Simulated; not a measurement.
## (CH2)3 chain with thiolate ends, between Au (111) faces with adatoms

Where do the molecule's levels lie against the Fermi level, and what passes?

Method: DFT PBE, plane waves, PAW; relaxation of a junction, electrodes held but for their tips, in the first sound run; inputs show where later runs differ.

## (1) The structure

The cell holds 58 atoms: 47 Au, 2 S, 3 C and 6 H. Its edges and angles: a = 8.825 Å, b = 8.825 Å, c = 22.121 Å, α = 90.0°, β = 90.0°, γ = 60.0°. Electrodes: Au (111) 3x3 face with an adatom; the apex atoms were set 8.046 Å apart; the free molecule is SCCCS. Regions: lower lead, 28 atoms (28 Au); bridge, 11 atoms (2 S, 3 C and 6 H); upper lead, 19 atoms (19 Au). The structure is stacked along c, and the current runs across the ab planes.

## (2) Relaxing the junction

The bridge and the electrodes' tips relax, while 45 atoms stay at the lead's spacing, so that the ends still repeat as a lead.

File input.yaml:

```yaml
crystal:
  lattice:
    - [8.8246926292, 0.0, 0.0]
    - [4.4123463146, 7.6424079975, 0.0]
    - [0.0, 0.0, 22.1205849733]
  atoms:
    - { symbol: Au, position: [0.833333333, 0.833333333, 0.0] }
    - { symbol: Au, position: [0.833333333, 0.166666667, 0.0] }
    - { symbol: Au, position: [0.833333333, 0.5, 0.0] }
    - { symbol: Au, position: [0.166666667, 0.833333333, 0.0] }
    - { symbol: Au, position: [0.166666667, 0.166666667, 0.0] }
    - { symbol: Au, position: [0.166666667, 0.5, 0.0] }
    - { symbol: Au, position: [0.5, 0.833333333, 0.0] }
    - { symbol: Au, position: [0.5, 0.166666667, 0.0] }
    - { symbol: Au, position: [0.5, 0.5, 0.0] }
    - { symbol: Au, position: [0.944444444, 0.944444444, 0.108576564] }
    - { symbol: Au, position: [0.944444444, 0.277777778, 0.108576564] }
    - { symbol: Au, position: [0.944444444, 0.611111111, 0.108576564] }
    - { symbol: Au, position: [0.277777778, 0.944444444, 0.108576564] }
    - { symbol: Au, position: [0.277777778, 0.277777778, 0.108576564] }
    - { symbol: Au, position: [0.277777778, 0.611111111, 0.108576564] }
    - { symbol: Au, position: [0.611111111, 0.944444444, 0.108576564] }
    - { symbol: Au, position: [0.611111111, 0.277777778, 0.108576564] }
    - { symbol: Au, position: [0.611111111, 0.611111111, 0.108576564] }
    - { symbol: Au, position: [0.055555556, 0.055555556, 0.217153129] }
    - { symbol: Au, position: [0.055555556, 0.388888889, 0.217153129] }
    - { symbol: Au, position: [0.055555556, 0.722222222, 0.217153129] }
    - { symbol: Au, position: [0.388888889, 0.055555556, 0.217153129] }
    - { symbol: Au, position: [0.388888889, 0.388888889, 0.217153129] }
    - { symbol: Au, position: [0.388888889, 0.722222222, 0.217153129] }
    - { symbol: Au, position: [0.722222222, 0.055555556, 0.217153129] }
    - { symbol: Au, position: [0.722222222, 0.388888889, 0.217153129] }
    - { symbol: Au, position: [0.722222222, 0.722222222, 0.217153129] }
    - { symbol: Au, position: [0.5, 0.5, 0.318129334] }
    - { symbol: S, position: [0.45962291, 0.627614169, 0.413114398] }
    - { symbol: C, position: [0.685133943, 0.497360803, 0.438089648] }
    - { symbol: C, position: [0.716823718, 0.55073213, 0.500480426] }
    - { symbol: C, position: [0.620914761, 0.515410522, 0.551133961] }
    - { symbol: S, position: [0.685307294, 0.55860117, 0.624306778] }
    - { symbol: H, position: [0.720918907, 0.359329408, 0.437937187] }
    - { symbol: H, position: [0.767905647, 0.513244741, 0.404769377] }
    - { symbol: H, position: [0.680162616, 0.689343073, 0.500094312] }
    - { symbol: H, position: [0.8583229, 0.475752967, 0.508953263] }
    - { symbol: H, position: [0.479039006, 0.598753962, 0.546993856] }
    - { symbol: H, position: [0.652011949, 0.378793587, 0.550363646] }
    - { symbol: Au, position: [0.5, 0.5, 0.681870666] }
    - { symbol: Au, position: [0.277777778, 0.277777778, 0.782846871] }
    - { symbol: Au, position: [0.277777778, 0.611111111, 0.782846871] }
    - { symbol: Au, position: [0.277777778, 0.944444444, 0.782846871] }
    - { symbol: Au, position: [0.611111111, 0.277777778, 0.782846871] }
    - { symbol: Au, position: [0.611111111, 0.611111111, 0.782846871] }
    - { symbol: Au, position: [0.611111111, 0.944444444, 0.782846871] }
    - { symbol: Au, position: [0.944444444, 0.277777778, 0.782846871] }
    - { symbol: Au, position: [0.944444444, 0.611111111, 0.782846871] }
    - { symbol: Au, position: [0.944444444, 0.944444444, 0.782846871] }
    - { symbol: Au, position: [0.388888889, 0.388888889, 0.891423436] }
    - { symbol: Au, position: [0.388888889, 0.722222222, 0.891423436] }
    - { symbol: Au, position: [0.388888889, 0.055555556, 0.891423436] }
    - { symbol: Au, position: [0.722222222, 0.388888889, 0.891423436] }
    - { symbol: Au, position: [0.722222222, 0.722222222, 0.891423436] }
    - { symbol: Au, position: [0.722222222, 0.055555556, 0.891423436] }
    - { symbol: Au, position: [0.055555556, 0.388888889, 0.891423436] }
    - { symbol: Au, position: [0.055555556, 0.722222222, 0.891423436] }
    - { symbol: Au, position: [0.055555556, 0.055555556, 0.891423436] }
kpoints:
  mp_grid: { grid: [2, 2, 1] }
scf:
  occupations: { method: fermi_dirac, width: 0.1 }
hamiltonian:
  xc: pbe
relax:
  constraints:
    - { sites: [0, 1, 2, 3, 4, 5, 6, 7, 8, 9, 10, 11, 12, 13, 14, 15, 16, 17, 18, 19, 20, 21, 22, 23, 24, 25, 26, 40, 41, 42, 43, 44, 45, 46, 47, 48, 49, 50, 51, 52, 53, 54, 55, 56, 57] }
  f_tol: 0.05
  max_steps: 35
```

Started as:

```console
$ dft run input.yaml --threads 4 --pin off --max-ram 16384MiB --backend cpu --events-out ev --progress --plain --runs-dir out
```

Then come: the open system; the molecule alone.

**Question.** What will these runs give for the conductance, PBE?

The junction conducts 0.0521 G₀ at 300 K; the nearest peak of T(E) above 0.3 on either side, where the window holds one (others may lie past its ends), lies 0.42 eV below the Fermi level. A plain interpolation of the computed T(E) gives 0.0552 G₀ for that run; the program's 0.0521 G₀ comes from its own average, which also places band edges between the computed energies. Semilocal functionals put a molecule's frontier levels too near the Fermi level, so conductances off resonance usually come out too high.

- HOMO-LUMO gap of the free, neutral molecule: 4.43 eV
- conductance, PBE: 0.0521 G₀ (one error term of 240 %, so a rough value at best)

The mesh of 4 × 4 points across the current is coarse: where the lead's channel count steps, T(E) can show bumps that belong to the mesh. Transport is coherent and elastic here: the atoms are frozen, so scattering by vibrations plays no part. The (CH2)3 chain with thiolate ends is not all-trans: 1 backbone bond is gauche, so it is another conformer than a stretched chain. The free region is short: held atoms still bear up to 0.5 eV/Å after a relaxation. Spin-orbit coupling is left out, which matters for the bands of heavy atoms. In 1 run the program finds the step of the lead's Hamiltonian too large, so longer leads may change the transmission. One term of the program's error estimate for a conductance, of a junction or of the perfect wire, reaches 240 % in this session. A cell with an odd number of electrons ran without spin; a level of the scatterer near the Fermi level could split if spin were allowed.

Wall times in the study that this comes from, which may hold more runs than are used here (PBE, cutoff 420 eV), all on 4 threads of Arm Neoverse V1, shared host:

| run | formula | atoms | k-mesh | wall time |
| --- | --- | --- | --- | --- |
| relaxation of atoms | H8C3S2 | 13 | 1×1×1 | 11 s |
| relaxation of atoms | H6Au47C3S2 | 58 | 2×2×1 | 28 min |
| SCF, transmission and DOS | H6Au47C3S2 | 58 | 4×4×1 | 2.7 h |

[Logs are printed without paths, hosts, clocks, repeated set-up lines and the standing remarks that a program may print on its own settings, such as how far it seeks lower states.]

[Hosts, paths, dates, database ids (printed as entryN), source tags and the programs' standing remarks are cut or masked in the printed files.]
